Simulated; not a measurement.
# TiS2 monolayer (1T): modes against uniaxial strain along the armchair direction, normal to a, with the width clamped, part 2 of 3

Wanted: the shifts of the zone-centre modes of TiS2 monolayer (1T) with strain.

DFT LDA, scalar-relativistic, plane waves, PAW; PAW set soft_1.

So far: The starting structure; Bringing the structure to rest.

### 2. Bringing the structure to rest (continued)

ELF in the ac plane at fractional y = 0.000, with atoms of Ti within 0.2 Å of it. It is the smooth field of the valence electrons, not physical close to the nuclei.

Values, 24 rows by 14 columns, each cell a mean:
```
0.00 0.00 0.00 0.00 0.00 0.00 0.00 0.00 0.00 0.00 0.00 0.00 0.00 0.00
0.00 0.00 0.00 0.00 0.00 0.00 0.00 0.00 0.00 0.00 0.00 0.00 0.00 0.00
0.00 0.00 0.00 0.00 0.00 0.00 0.00 0.00 0.00 0.00 0.00 0.00 0.00 0.00
0.00 0.00 0.00 0.00 0.00 0.00 0.00 0.00 0.00 0.00 0.00 0.00 0.00 0.00
0.00 0.00 0.00 0.00 0.00 0.00 0.00 0.00 0.00 0.00 0.00 0.00 0.00 0.00
0.00 0.00 0.00 0.00 0.00 0.00 0.00 0.00 0.00 0.00 0.00 0.00 0.00 0.00
0.00 0.00 0.00 0.00 0.00 0.00 0.00 0.00 0.00 0.00 0.00 0.00 0.00 0.00
0.00 0.00 0.00 0.00 0.00 0.00 0.00 0.00 0.00 0.00 0.00 0.00 0.00 0.00
0.00 0.00 0.00 0.00 0.00 0.00 0.00 0.00 0.00 0.00 0.00 0.00 0.00 0.00
0.00 0.00 0.00 0.00 0.00 0.00 0.00 0.00 0.00 0.00 0.00 0.00 0.00 0.00
0.00 0.00 0.00 0.00 0.00 0.00 0.00 0.00 0.00 0.00 0.00 0.00 0.00 0.00
0.00 0.00 0.00 0.00 0.00 0.00 0.00 0.00 0.00 0.00 0.00 0.00 0.00 0.00
0.00 0.00 0.00 0.00 0.01 0.01 0.02 0.02 0.02 0.01 0.01 0.00 0.00 0.00
0.01 0.02 0.04 0.09 0.20 0.32 0.40 0.42 0.39 0.29 0.18 0.08 0.04 0.02
0.07 0.10 0.20 0.40 0.62 0.74 0.78 0.79 0.78 0.72 0.58 0.36 0.18 0.09
0.56 0.59 0.54 0.35 0.20 0.30 0.41 0.45 0.40 0.27 0.22 0.39 0.56 0.59
0.32 0.33 0.32 0.32 0.42 0.57 0.66 0.68 0.65 0.54 0.39 0.32 0.32 0.33
0.05 0.07 0.15 0.30 0.49 0.64 0.70 0.72 0.70 0.61 0.46 0.27 0.13 0.07
0.00 0.01 0.01 0.02 0.06 0.11 0.15 0.16 0.14 0.09 0.05 0.02 0.01 0.00
0.00 0.00 0.00 0.00 0.00 0.00 0.00 0.00 0.00 0.00 0.00 0.00 0.00 0.00
0.00 0.00 0.00 0.00 0.00 0.00 0.00 0.00 0.00 0.00 0.00 0.00 0.00 0.00
0.00 0.00 0.00 0.00 0.00 0.00 0.00 0.00 0.00 0.00 0.00 0.00 0.00 0.00
0.00 0.00 0.00 0.00 0.00 0.00 0.00 0.00 0.00 0.00 0.00 0.00 0.00 0.00
0.00 0.00 0.00 0.00 0.00 0.00 0.00 0.00 0.00 0.00 0.00 0.00 0.00 0.00
```
Columns run along a (3.3 Å), rows up along c (29.5 Å). Atoms in or near the plane, at fractional coordinates: Ti at (0.00, 0.34).

Electrostatic potential energy in the ac plane at fractional y = 0.000, with atoms of Ti within 0.2 Å of it. With pseudopotentials it is smooth inside the atoms' cores, unlike the true potential.

Ten even steps from '_' (-18 eV) to '@' (0 eV), each cell a mean:
```
@@@@@@@@@@@@@@@@@@@@@@@@@@@@@@@@@@
@@@@@@@@@@@@@@@@@@@@@@@@@@@@@@@@@@
@@@@@@@@@@@@@@@@@@@@@@@@@@@@@@@@@@
@@@@@@@@@@@@@@@@@@@@@@@@@@@@@@@@@@
@@@@@@@@@@@@@@@@@@@@@@@@@@@@@@@@@@
@@@@@@@@@@@@@@@@@@@@@@@@@@@@@@@@@@
@@@@@@@@@@@@@@@@@@@@@@@@@@@@@@@@@@
@@@@@@@@@@@@@@@@@@@@@@@@@@@@@@@@@@
@@@@@@@@@@@@@@@@@@@@@@@@@@@@@@@@@@
@@@@@@@@@@@@@@@@@@@@@@@@@@@@@@@@@@
@@@@@@@@@@@@@@@@@@@@@@@@@@@@@@@@@@
@@@@@@@@@@@@@@@@@@@@@@@@@@@@@@@@@@
@@@@@@@@@@@@@@@@@@@@@@@@@@@@@@@@@@
@@@@@@@@@@@@@@@@@@@@@@@@@@@@@@@@@@
############**++++++++**##########
________..::++**####**++::..______
::::::----++++++++++++++++----::::
@@@@@@@@%%%%%%########%%%%%%@@@@@@
@@@@@@@@@@@@@@@@@@@@@@@@@@@@@@@@@@
@@@@@@@@@@@@@@@@@@@@@@@@@@@@@@@@@@
@@@@@@@@@@@@@@@@@@@@@@@@@@@@@@@@@@
@@@@@@@@@@@@@@@@@@@@@@@@@@@@@@@@@@
@@@@@@@@@@@@@@@@@@@@@@@@@@@@@@@@@@
@@@@@@@@@@@@@@@@@@@@@@@@@@@@@@@@@@
```
Columns run along a (3.3 Å; values clipped at the 3rd and 97th percentile), rows up along c (29.5 Å). Atoms in or near the plane, at fractional coordinates: Ti at (0.00, 0.34).

### 3. Tight relaxation

Phonons need small forces and stress, so the relaxation is finished with tight tolerances on 15×15×1 k points.

input.yaml reads:

```yaml
crystal:
  lattice:
    - [3.3209114587, 0.0, 0.0]
    - [-1.6604557294, 2.875993687, 0.0]
    - [0.0, 0.0, 29.504]
  atoms:
    - { symbol: Ti, position: [0.0, 0.0, 0.3389370933] }
    - { symbol: S, position: [0.3333333333, 0.6666666667, 0.3868888153] }
    - { symbol: S, position: [0.6666666667, 0.3333333333, 0.2909853713] }
  periodic: [true, true, false]
kpoints:
  mp_grid: { grid: [15, 15, 1] }
hamiltonian:
  xc: lda
  pseudopotentials: { kind: paw, paw: { folder: soft_1 }, xc_functional: pbe }
scf:
  occupations: { method: methfessel_paxton, width: 0.2 }
output:
  forces: true
  stress: true
  eigenvalues: true
relax:
  adjacent_minimum: "off"
  f_tol: 0.001
  max_steps: 60
  cell: { stress_2d_tol: 0.002 }
```

On the command line:

```
dft run input.yaml --threads 4 --pin off --max-ram 16384MiB --backend cpu --events-out ev --progress --plain --runs-dir out
```

Numbers of over 12 decimals in the logs are rounded to 6 here.

Output:

```text
[...]
Crystal: 3 atoms, lattice volume = 281.790 Å³
Basis set: ecut = 420 eV, 5583 PW (Γ)
Bands: 16, of which v1, the nominal top of the filled ones, is band 12 counted from 1 (11 counted from 0)
Symmetry: 12 space group operations
[...]
k-points: 27 of 225
[...]
--- Relaxed structure (4 steps of the walk, 4 accepted, 1 SCFs on fresh bases) ---
[...]
cell:  # Å, volume = 281.6526 Å³
    - [3.320100, 2.886050399816416e-11, 0]
    - [-1.660050, 2.875291, 0]
    - [0, 0, 29.504]
  atoms:
    - { symbol: Ti, position: [0, 0, 0.338937] }
    - { symbol: S, position: [0.333333, 0.666667, 0.386907] }
    - { symbol: S, position: [0.666667, 0.333333, 0.290967] }
[key lines of the parts left out:]
SCF converged after 8 iterations
Free energy (F): -4193.312215 eV
Fermi energy:    -5.946869 eV
P = ½ c Tr σ = 0.0000 N/m
```

Wall time 13 s (4 threads of Arm Neoverse V1, shared host); peak memory 0.57 GiB; 49 s of CPU time.

Little changed from the start: no atom moved by 0.005 Å and no cell edge by 0.1 %.

This step gave:

```yaml
area_per_atom: 3.182 Å²
```

The largest force component left is 0.0062 meV/Å, within the tolerances set.

### 4. Zone-centre response at rest

Phonons follow from the second derivative of the energy, found here by linear response.

The modes at rest are the reference of the series.

input.yaml, the sections that differ from step 3:

```yaml
crystal:
  lattice:
    - [3.3200996716, 0.0, 0.0]
    - [-1.6600498358, 2.8752906586, 0.0]
    - [0.0, 0.0, 29.504]
  atoms:
    - { symbol: Ti, position: [0.0, 0.0, 0.3389370933] }
    - { symbol: S, position: [0.3333333333, 0.6666666667, 0.3869074204] }
    - { symbol: S, position: [0.6666666667, 0.3333333333, 0.2909667662] }
  periodic: [true, true, false]
output:
  eigenvalues: true
phonons:
  method: dfpt
# kpoints, hamiltonian, scf: as in step 3
# relax: removed
```

Output:

```text
Warning: crystal.symmetry: narrowed to the stabiliser of the run's FFT grids — unitary ops 12 → 6. A phonons.method: dfpt run fills in the rows of the dynamical matrix that it does not solve by its symmetry operations, which is exact only for operations that map its FFT grids onto themselves: filled in by any other, the frequencies could depend on the order in which like atoms are typed, or, by more than the grids' own error, on where the crystal sits among the grids' points. Excluded: 6 operations. The run can therefore solve more perturbations, solve them on more k-points, or both, and cost more. [rest of the remark cut]
[...]
Crystal: 3 atoms, lattice volume = 281.653 Å³
Basis set: ecut = 420 eV, 5583 PW (Γ), exchange–correlation on 48×48×400 points (8 copies of the dense FFT grid, shifted against one another)
Bands: 16, of which v1, the nominal top of the filled ones, is band 12 counted from 1 (11 counted from 0)
Symmetry: 12 space group operations
k-points: 64 of 225 (irreducible under 2 space group operations, time reversal used)
[...]
SCF iter   1: F=—  HF=-4194.246704 eV  |F-HF|=—  |Δ(HF+E_count)|=         —  Δρ=2.96e-2  dr2=3.15e0  ethr=3.10e-3  ⟨swp⟩=15.9  Hψ=10573  notcnv=0
[...]
SCF iter  12: F=-4193.312176 eV  HF=-4193.312176 eV  |F-HF|=3.91e-11  |Δ(HF+E_count)|=  8.19e-11  S|Δr|=    0.00e0  Δρ=8.53e-9  dr2=2.35e-13  ethr=1.00e-12  ⟨swp⟩=12.8  Hψ=9758  notcnv=0
SCF 1 converged in 12 iterations: F = -4193.312176 eV  dr2 = 2.35e-13
[...]
DFPT response loops at Γ: preconditioner auto → none (partly filled bands, converged f_vac=0.771); β = 0.50; Broyden in place of MSR1
SCF converged after 12 iterations
[...]
Free energy (F): -4193.312176 eV
[...]
Internal energy: -4193.313910 eV  (E = F + TS)
E sigma→0 (E₀):  -4193.312609 eV
Entropy (-TS):   0.001734 eV (0.578 meV/atom)
Fermi energy:    -5.946909 eV
Step filling:    the computed levels leave a gap of 0.0000 eV = 0.0 smearing widths at the electron count; against every level under it full and every level over it empty, smearing changes F+E_penalty+E_count by -0.091 meV and its σ→0 estimate by -0.525 meV
[...]
--- Band table (eV; the first three rows and the last of 64) ---
  k-point 0: bands = [... 8 lower, -8.6675, -7.4667, -5.6720, -5.6720, -5.4209, -5.4209, -4.8473, -1.9603]
  k-point 1: bands = [... 8 lower, -8.6460, -7.2860, -6.2736, -6.0574, -5.2334, -5.0462, -4.7009, -2.1941]
  k-point 2: bands = [... 8 lower, -8.5913, -7.2119, -6.9984, -6.5025, -5.2678, -4.6410, -4.4287, -2.6172]
  k-point 63: bands = [... 8 lower, -8.9744, -8.8370, -8.5687, -7.6278, -4.9178, -4.3540, -3.9445, -2.9196]
--- Phonons (Γ-DFPT): 6 representative perturbations + reference, on 64 of 225 k-points (Σ response iterations 31) ---
  ASR residual: 7.394e-5 → 0.000e0 eV/Å²; symmetrization residual: 2.651e-5 eV/Å²
  The last average, over the group as it would stand without the narrowing to the FFT grids, took up to 1.114e-6 eV/Å² of the zone centre's force constants
  ASR residual per site (eV/Å²): 7.39e-5 3.67e-5 3.73e-5
  Γ frequencies (cm⁻¹): 0.00 0.00 0.00 179.04 179.04 246.38 246.38 333.17 389.23
  non-analytic LO–TO correction: not included (Born effective charges unavailable; polar crystals: no LO–TO splitting at Γ)
```

Elapsed: 67 s, on 4 threads; peak memory 1.3 GiB.

The column dr2 measures how far the density is from self-consistency, as an energy; F and HF (Harris–Foulkes) agree once it is small.

Numbers from this step:

| Item | Value |
| --- | --- |
| sum-rule residual before enforcement | 7.39e-5 eV/Å² |
| point group | -3m |
| highest optical mode at the zone centre (no LO-TO term) | 389.2 cm⁻¹ |
| lowest optical zone-centre mode | 179.0 cm⁻¹ |

Patterns of degenerate modes are one choice out of their space. The modes at Γ (shares of kinetic energy by element, %):

| mode | frequency (cm⁻¹) | symmetry | Ti % | S % |
| --- | --- | --- | --- | --- |
| 1 | 0.0 | acoustic | 43 | 57 |
| 2 | 0.0 | acoustic | 43 | 57 |
| 3 | 0.0 | acoustic | 43 | 57 |
| 4 | 179.0 | Eu | 57 | 43 |
| 5 | 179.0 | Eu | 57 | 43 |
| 6 | 246.4 | Eg | 0 | 100 |
| 7 | 246.4 | Eg | 0 | 100 |
| 8 | 333.2 | A1g | 0 | 100 |
| 9 | 389.2 | A2u | 57 | 43 |

Displacements in mode 4 (179.0 cm⁻¹), the largest set to 1:
```
Ti1  0.00  1.00  0.00
S2   0.00 -0.75  0.00
S3   0.00 -0.75  0.00
```

Displacements in mode 9 (389.2 cm⁻¹), the largest set to 1:
```
Ti1  0.00  0.00  1.00
S2   0.00  0.00 -0.75
S3   0.00  0.00 -0.75
```

Before it was imposed, the acoustic sum rule was missed by 7.4e-5 eV/Å². Small misses are needed for a sound result but don't prove that mesh and cutoff are converged. The lowest optical mode is real, 179 cm⁻¹.

### 5. A member of the series: uniaxial strain of +5 % along the armchair direction, normal to a, with the width clamped

The cell takes a uniaxial strain of +5 % along the armchair direction, normal to a, with the width clamped. The cell is held, and the atoms relax in it.

input.yaml, the sections that differ from step 4:

```yaml
crystal:
  lattice:
    - [3.3200996716, 0.0, 0.0]
    - [-1.6600498358, 3.0190551916, 0.0]
    - [0.0, 0.0, 29.504]
  atoms:
    - { symbol: Ti, position: [0.0, 0.0, 0.3389370933] }
    - { symbol: S, position: [0.3308985191, 0.6617970381, 0.3859355638] }
    - { symbol: S, position: [0.6691014809, 0.3382029619, 0.2919386228] }
  periodic: [true, true, false]
output:
  forces: true
  stress: true
  eigenvalues: true
relax:
  adjacent_minimum: "off"
  f_tol: 0.001
  max_steps: 60
# kpoints, hamiltonian, scf: as in step 4
# phonons: removed
```

Output:

```text
[...]
--- Relaxed structure (4 steps of the walk, 4 accepted, 0 SCFs on fresh bases) ---
  F+E_penalty+E_count = -4193.25436220 eV   max|allowed force component| = 1.662e-5 eV/Å
  cell:  # Å, volume = 295.7352 Å³
    - [3.3200996716, 0.0, 0.0]
    - [-1.6600498358, 3.0190551916, 0.0]
    - [0.0, 0.0, 29.504]
  atoms:
    - { symbol: Ti, position: [0, 0.0, 0.338937] }
    - { symbol: S, position: [0.330451, 0.660902, 0.385695] }
    - { symbol: S, position: [0.669549, 0.339098, 0.292179] }
[key lines of the parts left out:]
SCF converged after 5 iterations
Free energy (F): -4193.254362 eV
Fermi energy:    -5.951630 eV
P = ½ c Tr σ = -2.2141 N/m
```

The job ended after 23 s (4 threads; peak memory 0.67 GiB).

The steps of the relaxation:

| step | energy less that of the first step (eV) | largest force component (eV/Å) |
| --- | --- | --- |
| 1 | 0.0000 | 0.0862 |
| 2 | -0.0006 | 0.0138 |
| 3 | -0.0007 | 0.0027 |
| 4 | -0.0007 | 0.0000 |

The run keeps the 4 symmetry operations that it works with, so distortions that break them were not tested.

Final coordinates:

```xyz
3
Lattice="3.3201 0.0000 0.0000 -1.6600 3.0191 0.0000 0.0000 0.0000 29.5040" Properties=species:S:1:pos:R:3
Ti    0.0000    0.0000   10.0000
S     0.0000    1.9953   11.3795
S     1.6600    1.0238    8.6205
```

This step gave:

* area per atom: 3.341 Å²

The largest force component left is 0.017 meV/Å.

### 6. Modes of this member: uniaxial strain of +5 % along the armchair direction, normal to a, with the width clamped

The zone-centre modes follow for uniaxial strain of +5 % along the armchair direction, normal to a, with the width clamped.

input.yaml, the sections that differ from step 5:

```yaml
crystal:
  lattice:
    - [3.3200996716, 0.0, 0.0]
    - [-1.6600498358, 3.0190551916, 0.0]
    - [0.0, 0.0, 29.504]
  atoms:
    - { symbol: Ti, position: [0.0, 0.0, 0.3389370933] }
    - { symbol: S, position: [0.3304511143, 0.6609022286, 0.3856949231] }
    - { symbol: S, position: [0.6695488857, 0.3390977714, 0.2921792635] }
  periodic: [true, true, false]
output:
  eigenvalues: true
phonons:
  method: dfpt
# kpoints, hamiltonian, scf: as in step 5
# relax: removed
```

Output:

```text
[...]
Crystal: 3 atoms, lattice volume = 295.735 Å³
Basis set: ecut = 420 eV, 5813 PW (Γ), exchange–correlation on 48×48×400 points (8 copies of the dense FFT grid, shifted against one another)
Bands: 16, of which v1, the nominal top of the filled ones, is band 12 counted from 1 (11 counted from 0)
Symmetry: 4 space group operations
k-points: 64 of 225 (irreducible under 2 space group operations, time reversal used)
[...]
SCF iter   1: F=—  HF=-4194.223779 eV  |F-HF|=—  |Δ(HF+E_count)|=         —  Δρ=3.06e-2  dr2=3.51e0  ethr=3.10e-3  ⟨swp⟩=15.0  Hψ=10249  notcnv=0
[...]
SCF iter  12: F=-4193.254325 eV  HF=-4193.254325 eV  |F-HF|=2.36e-11  |Δ(HF+E_count)|=  2.31e-10  S|Δr|=    0.00e0  Δρ=1.26e-8  dr2=9.10e-13  ethr=1.00e-12  ⟨swp⟩=8.0  Hψ=5586  notcnv=0
SCF 1 converged in 12 iterations: F = -4193.254325 eV  dr2 = 9.10e-13
[...]
SCF converged after 12 iterations
[...]
Free energy (F): -4193.254325 eV
[...]
Internal energy: -4193.257709 eV  (E = F + TS)
E sigma→0 (E₀):  -4193.255171 eV
Entropy (-TS):   0.003384 eV (1.128 meV/atom)
Fermi energy:    -5.951662 eV
[...]
--- Band table (eV; the first three rows and the last of 64) ---
  k-point 0: bands = [... 8 lower, -8.7544, -7.3314, -6.1071, -5.7687, -5.7268, -5.4834, -4.8390, -2.2088]
  k-point 1: bands = [... 8 lower, -8.7316, -7.2064, -6.6405, -6.0882, -5.5256, -5.1700, -4.7300, -2.4446]
  k-point 2: bands = [... 8 lower, -8.6705, -7.4987, -6.9744, -6.4797, -5.4951, -4.8065, -4.4984, -2.8726]
  k-point 63: bands = [... 8 lower, -8.9666, -8.7756, -8.6363, -7.6234, -5.1215, -4.5615, -4.1190, -3.1432]
[...]
ASR residual: 6.422e-5 → 0.000e0 eV/Å²; symmetrization residual: 1.113e-5 eV/Å²
[...]
ASR residual per site (eV/Å²): 6.42e-5 2.24e-5 2.40e-5
  Γ frequencies (cm⁻¹): 0.00 0.00 0.00 146.84 147.47 241.46 248.29 324.60 367.97
[...]
```

Wall time 95 s (4 threads); peak memory 1.3 GiB.

Numbers from this step:

```
sum-rule residual before enforcement                    : 6.42e-5 eV/Å²
point group                                             : 2/m
highest optical mode at the zone centre (no LO-TO term) : 368.0 cm⁻¹
lowest optical zone-centre mode                         : 146.8 cm⁻¹
```

Patterns of degenerate modes are one choice out of their space. The modes at Γ (shares of kinetic energy by element, %):

| mode | frequency (cm⁻¹) | symmetry | Ti % | S % |
| --- | --- | --- | --- | --- |
| 1 | 0.0 | acoustic | 43 | 57 |
| 2 | 0.0 | acoustic | 43 | 57 |
| 3 | 0.0 | acoustic | 43 | 57 |
| 4 | 146.8 | Au | 57 | 43 |
| 5 | 147.5 | Bu | 57 | 43 |
| 6 | 241.5 | Ag | 0 | 100 |
| 7 | 248.3 | Bg | 0 | 100 |
| 8 | 324.6 | Ag | 0 | 100 |
| 9 | 368.0 | Bu | 57 | 43 |

Displacements in mode 4 (146.8 cm⁻¹), the largest set to 1:
```
Ti1  1.00  0.00  0.00
S2  -0.75  0.00  0.00
S3  -0.75  0.00  0.00
```

Displacements in mode 9 (368.0 cm⁻¹), the largest set to 1:
```
Ti1  0.00 -0.10  1.00
S2   0.00  0.07 -0.75
S3   0.00  0.07 -0.75
```

The lowest optical mode is real, 147 cm⁻¹, and the highest lies at 368.0 cm⁻¹.

Between step 4 and this run (strain 5 %) the value for the highest optical mode at the zone centre (no LO-TO term) moves from 389 cm⁻¹ to 368 cm⁻¹ (-5 %).

### 7. A member of the series: uniaxial strain of -3 % along the armchair direction, normal to a, with the width clamped

The cell takes a uniaxial strain of -3 % along the armchair direction, normal to a, with the width clamped. The cell is held, and the atoms relax in it.

input.yaml, the sections that differ from step 6:

```yaml
crystal:
  lattice:
    - [3.3200996716, 0.0, 0.0]
    - [-1.6600498358, 2.7890319389, 0.0]
    - [0.0, 0.0, 29.504]
  atoms:
    - { symbol: Ti, position: [0.0, 0.0, 0.3389370933] }
    - { symbol: S, position: [0.3349165502, 0.6698331004, 0.3874263505] }
    - { symbol: S, position: [0.6650834498, 0.3301668996, 0.2904478361] }
  periodic: [true, true, false]
output:
  forces: true
  stress: true
  eigenvalues: true
relax:
  adjacent_minimum: "off"
  f_tol: 0.001
  max_steps: 60
# kpoints, hamiltonian, scf: as in step 6
# phonons: removed
```

Output:

```text
[...]
Crystal: 3 atoms, lattice volume = 273.203 Å³
Basis set: ecut = 420 eV, 5435 PW (Γ)
Bands: 16, of which v1, the nominal top of the filled ones, is band 12 counted from 1 (11 counted from 0)
Symmetry: 4 space group operations
[...]
k-points: 64 of 225
[...]
--- Relaxed structure (4 steps of the walk, 4 accepted, 0 SCFs on fresh bases) ---
  F+E_penalty+E_count = -4193.29002313 eV   max|allowed force component| = 8.870e-6 eV/Å
  cell:  # Å, volume = 273.2030 Å³
    - [3.3200996716, 0.0, 0.0]
    - [-1.6600498358, 2.7890319389, 0.0]
    - [0.0, 0.0, 29.504]
  atoms:
    - { symbol: Ti, position: [0, 0, 0.338937] }
    - { symbol: S, position: [0.335814, 0.671628, 0.387694] }
    - { symbol: S, position: [0.664186, 0.328372, 0.290181] }
[key lines of the parts left out:]
SCF converged after 5 iterations
Free energy (F): -4193.290023 eV
Fermi energy:    -5.917605 eV
P = ½ c Tr σ = 1.4854 N/m
```

Wall time 22 s (4 threads); peak memory 0.65 GiB; 84 s of CPU time.

[end of part 2 of 3]

[Logs are printed without paths, hosts, clocks, repeated set-up lines and the standing remarks that a program may print on its own settings, such as how far it seeks lower states.]

[Hosts, paths, dates, database ids (printed as entryN), source tags and the programs' standing remarks are cut or masked in the printed files.]
